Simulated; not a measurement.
Entries from a set of simulations; values are calculated unless marked as measured.

```
Simulated STM of Pt(110)-(2x1)-S added row
1.0
     3.92000    0.00000    0.00000
     0.00000    5.54372    0.00000
     0.00000    0.00000   23.44372
Pt S
9 1
Direct
  0.00000 0.00000 0.36257
  0.00000 0.50000 0.36257
  0.50000 0.25000 0.42169
  0.50000 0.75000 0.42169
  0.00000 0.00000 0.47463
  0.00000 0.50000 0.48416
  0.50000 0.26188 0.54033
  0.50000 0.73812 0.54033
  0.00000 0.00000 0.58608
  0.50000 0.00000 0.62842
# method: plane-wave DFT, LDA, built-in PAW; Tersoff-Hamann images (and 1 further level or step)
# program: unnamed code
# settings of one run: cutoff 420 eV, 16×12×1 k-mesh, Fermi-Dirac occupations, smearing width 0.05 eV, surface Pt(110)-(2x1)-S added row, biases (-0.2, -0.7, -1.5, 0.2, 0.7, 1.5) V, heights (3.5) Å, PAW set soft 2
# cost: 4 runs, 4.5 min in all on 4 threads of Intel Xeon Platinum 8488C (Sapphire Rapids), shared host (the runs of this entry)
# notes: The program’s warnings: xc potential rough in thin density. The in-plane cell was held at the value typed in, not relaxed. Spin-orbit coupling is left out, which matters for the bands of elements this heavy.
# work function: 5.07 eV
# filled states, sample bias -0.2 V, setpoint the mean density at 3.5 Å: corrugation 0.66 Å, highest over S
# filled states, sample bias -0.7 V, setpoint the mean density at 3.5 Å: corrugation 0.89 Å, highest over S
# filled states, sample bias -1.5 V, setpoint the mean density at 3.5 Å: corrugation 1.1 Å, highest over S
# empty states, sample bias +0.2 V, setpoint the mean density at 3.5 Å: corrugation 1.1 Å, highest over S
# empty states, sample bias +0.7 V, setpoint the mean density at 3.5 Å: corrugation 1.5 Å, highest over S
# empty states, sample bias +1.5 V, setpoint the mean density at 3.5 Å: corrugation 1.4 Å, highest over S
```

[Logs are printed without paths, hosts, clocks, repeated set-up lines and the standing remarks that a program may print on its own settings, such as how far it seeks lower states.]

[Hosts, paths, dates, database ids (printed as entryN), source tags and the programs' standing remarks are cut or masked in the printed files.]
